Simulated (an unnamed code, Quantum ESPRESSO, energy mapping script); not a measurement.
# ScNiO2 in the infinite layer structure: energy mapping under PBEsol+U (9 eV), QE, GBRV, part 2 of 2

How strongly do the moments of ScNiO2 in the infinite layer structure couple under PBEsol+U (9 eV), QE, GBRV? The plan is to run several orders and fit a Heisenberg model.

PBEsol with U = 9 eV on Ni d, ortho-atomic projectors; plane waves, U on orthogonalised atomic orbitals unless named otherwise, collinear spin, no spin–orbit coupling.

So far. Step 3 (Compensated +− start in cell A (8 atoms)): The run ends antiferromagnetic, 0.15 meV a magnetic atom below the parallel order of its cell (energies taken at zero occupation width, not the printed F). Step 4 (Parallel start in cell B (8 atoms)): The run ends ferromagnetic. For each magnetic atom its energy differs from the parallel run of the first cell by -1.83 meV, an error that one common reference would have brought in.

### 6. Run 5 (parallel; cell C, 8 atoms)

Level of this step: PBEsol with U = 9 eV on Ni d, ortho-atomic projectors, GBRV potentials (Quantum ESPRESSO).

The parallel order again, as the reference for this cell.

This run holds the same structure in another cell (b 3.725 → 5.267 Å, c 7.449 → 5.267 Å).

pw.in

```
&control
  calculation = 'scf'
  prefix = 'pw'
  outdir = './tmp/'
  pseudo_dir = './pseudo/'
  verbosity = 'low'
/
&system
  ibrav = 0
  nat = 8
  ntyp = 3
  ecutwfc = 45
  ecutrho = 360
  nbnd = 57
  occupations = 'smearing'
  smearing = 'fd'
  degauss = 0.00367493
  nspin = 2
  starting_magnetization(1) = 0.1111
/
&electrons
  conv_thr = 2.0e-08
  electron_maxstep = 120
  mixing_beta = 0.3
  mixing_mode = 'plain'
/
ATOMIC_SPECIES
  Ni 58.6934 Ni.upf
  Sc 44.9559 Sc.upf
  O 15.9990 O.upf
CELL_PARAMETERS angstrom
  0.00000000 0.00000000 -2.79951203
  3.72454134 3.72454134 0.00000000
  3.72454134 -3.72454134 0.00000000
ATOMIC_POSITIONS crystal
  Ni 0.00000000 0.00000000 0.00000000
  Ni 0.00000000 0.50000000 0.50000000
  Sc 0.50000000 0.50000000 0.00000000
  Sc 0.50000000 0.00000000 0.50000000
  O 0.00000000 0.25000000 0.25000000
  O 0.00000000 0.75000000 0.75000000
  O 0.00000000 0.25000000 0.75000000
  O 0.00000000 0.75000000 0.25000000
K_POINTS automatic
  11 6 6 0 0 0
HUBBARD {ortho-atomic}
U Ni-3d 9
```

On the command line:

```
> OMP_NUM_THREADS=1 mpirun -n 4 pw.x -nk 4 -in pw.in > pw.out
```

What it wrote:

```text
[banner, memory and clock lines left out]
Program PWSCF v.7.5 starts
[...]
unit-cell volume          =     524.1487 (a.u.)^3
     number of atoms/cell      =            8
[...]
number of electrons       =        82.00
     number of Kohn-Sham states=           57
     kinetic-energy cutoff     =      45.0000  Ry
     charge density cutoff     =     360.0000  Ry
[...]
The total energy is F=E-TS. E is the sum of the following terms:
     one-electron contribution =    -542.79548486 Ry
     hartree contribution      =     322.66967583 Ry
     xc contribution           =    -126.62300372 Ry
     ewald contribution        =    -657.30515053 Ry
     Hubbard energy            =       0.36340247 Ry
     total magnetization       =     1.43 Bohr mag/cell
     absolute magnetization    =     1.82 Bohr mag/cell
     convergence has been achieved in  37 iterations
[key lines of the parts left out:]
!    total energy              =   -1003.69123623 Ry
the Fermi energy is    14.9449 ev
```

Hardware: 4 MPI ranks of Arm Neoverse V2, shared host.

The run ends ferromagnetic. For each magnetic atom its energy differs from the parallel run of the first cell by -8.56 meV, an error that one common reference would have brought in.

### 7. Compensated +− start in cell C (8 atoms)

This order reverses 0 of the 2 neighbours at 2.80 Å and 4 of the 4 neighbours at 3.73 Å, counted for an average magnetic atom.

Changes to pw.in since step 6:

```diff
@@ -10,6 +10,6 @@
   nat = 8
-  ntyp = 3
+  ntyp = 4
   ecutwfc = 45
   ecutrho = 360
-  nbnd = 57
+  nbnd = 55
   occupations = 'smearing'
@@ -19,2 +19,3 @@
   starting_magnetization(1) = 0.1111
+  starting_magnetization(2) = -0.1111
 /
@@ -27,3 +28,4 @@
 ATOMIC_SPECIES
-  Ni 58.6934 Ni.upf
+  Ni1 58.6934 Ni.upf
+  Ni2 58.6934 Ni.upf
   Sc 44.9559 Sc.upf
@@ -35,4 +37,4 @@
 ATOMIC_POSITIONS crystal
-  Ni 0.00000000 0.00000000 0.00000000
-  Ni 0.00000000 0.50000000 0.50000000
+  Ni1 0.00000000 0.00000000 0.00000000
+  Ni2 0.00000000 0.50000000 0.50000000
   Sc 0.50000000 0.50000000 0.00000000
@@ -46,2 +48,3 @@
 HUBBARD {ortho-atomic}
-U Ni-3d 9
+U Ni1-3d 9
+U Ni2-3d 9
```

What it wrote:

```text
[banner, memory and clock lines left out]
Program PWSCF v.7.5 starts
[...]
unit-cell volume          =     524.1487 (a.u.)^3
     number of atoms/cell      =            8
[...]
number of electrons       =        82.00
     number of Kohn-Sham states=           55
     kinetic-energy cutoff     =      45.0000  Ry
     charge density cutoff     =     360.0000  Ry
[...]
The total energy is F=E-TS. E is the sum of the following terms:
     one-electron contribution =    -542.09366198 Ry
     hartree contribution      =     321.97394909 Ry
     xc contribution           =    -126.61787938 Ry
     ewald contribution        =    -657.30515053 Ry
     Hubbard energy            =       0.37877286 Ry
     total magnetization       =     0.00 Bohr mag/cell
     absolute magnetization    =     2.71 Bohr mag/cell
     convergence has been achieved in  19 iterations
[key lines of the parts left out:]
!    total energy              =   -1003.66493978 Ry
the Fermi energy is    14.7025 ev
```

Hardware: 4 MPI ranks.

The run ends antiferromagnetic, 179.89 meV a magnetic atom above the parallel order of its cell (energies taken at zero occupation width, not the printed F).

### 8. Mapping onto a Heisenberg model

Each energy difference is a sum of couplings weighted by the pairs that the order reverses. A few near shells are fitted to the differences by least squares. Energies are those extrapolated to zero occupation width, not the free energies F.

The orders that converged (zero: parallel moments in the same cell):

```tsv
order	atoms	energy (meV a magnetic atom)	moments (μB)	moments kept as typed	opposed neighbours at 2.80, 3.73 Å
parallel in cell A	8	0.00	0.75	yes	0, 0
compensated +− in cell A	8	-0.15	0.74	yes	2, 0
parallel in cell B	8	0.00	0.75	yes	0, 0
parallel in cell C	8	0.00	0.76	yes	0, 0
compensated +− in cell C	8	179.89	1.15	yes	0, 4
```

The Heisenberg fit (each pair counts twice, positive J is ferromagnetic):

```tsv
pair	distance (Å)	neighbours	J (meV)
Ni–Ni	2.80	2	-0.0381
Ni–Ni	3.73	4	22.5
```

These orders cannot tell some unfitted shells from fitted ones: the value at 2.80 Å holds J(2.80) + 4 J(4.66) + 4 J(5.97) and the value at 3.73 Å holds J(3.73) + 2 J(4.66) + 2 J(6.72); other unfitted shells add to the values wholly or in part. No temperature is drawn.

Limits of this fit: moments change by up to 52 % between orders; the parallel runs differ by 8.6 meV between cells, so mesh or basis is not converged; 1 of the orders did not finish or lost their signs.

### 9. What came out

| Quantity | Value |
| --- | --- |
| lowest order tried | compensated +− in cell A |
| largest fitted value (a combination of shells), Ni–Ni at 3.73 Å | 22.5 meV |

What this shows: Of the orders tried, ScNiO2 in the infinite layer structure prefers the order “compensated +− in cell A” under PBEsol+U (9 eV), QE, GBRV, with 2 of 2 neighbours at 2.80 Å and 0 of 4 neighbours at 3.73 Å opposed. The margin is only 0.15 meV a magnetic atom, within reach of the numerical errors of such runs. Orders that were not tried, spirals among them, may lie lower. The largest fitted value is 22 meV, at 3.73 Å. It is a combination of shells that these orders cannot split, so neither its size nor its sign can be laid on that pair alone. The orders also reverse pairs at 4.66 Å, which are not fitted, so the fitted values hold their part too. No fitted order reverses the pairs at 5.27 and 5.60 Å, so their coupling is unknown and is set to zero in the model. 2 energy differences fix 2 couplings with none to spare, so the fit tests nothing. In the fitted orders moments change by up to 52 % against the parallel run of the same cell, so a model of fixed spins is doubtful here. Every order is gapless on its mesh at this level. In a metal exchange reaches farther, and a short model of fixed moments is less apt; where the compound is in fact an insulator, these couplings come from a wrongly metallic state. With a near shell that the orders cannot separate, no temperature is given. The fit is in doubt: the parallel runs differ by 8.6 meV between cells, so mesh or basis is not converged. The couplings are then rough, the small ones most of all. The cell was built from a prototype and relaxed; a distortion that needs a larger cell, or another structure that the compound may prefer, is not captured.

[Logs and program files are shortened in this print: banners, set-up blocks, solver, clock and traceback lines can be left out without a mark of their own.]

[Logs are printed without paths, hosts, clocks, repeated set-up lines and the standing remarks that a program may print on its own settings, such as how far it seeks lower states.]

[Hosts, paths, dates, database ids (printed as entryN), source tags and the programs' standing remarks are cut or masked in the printed files.]

[Where a cell is said to come from a database of computed structures, the database is the Materials Project.]
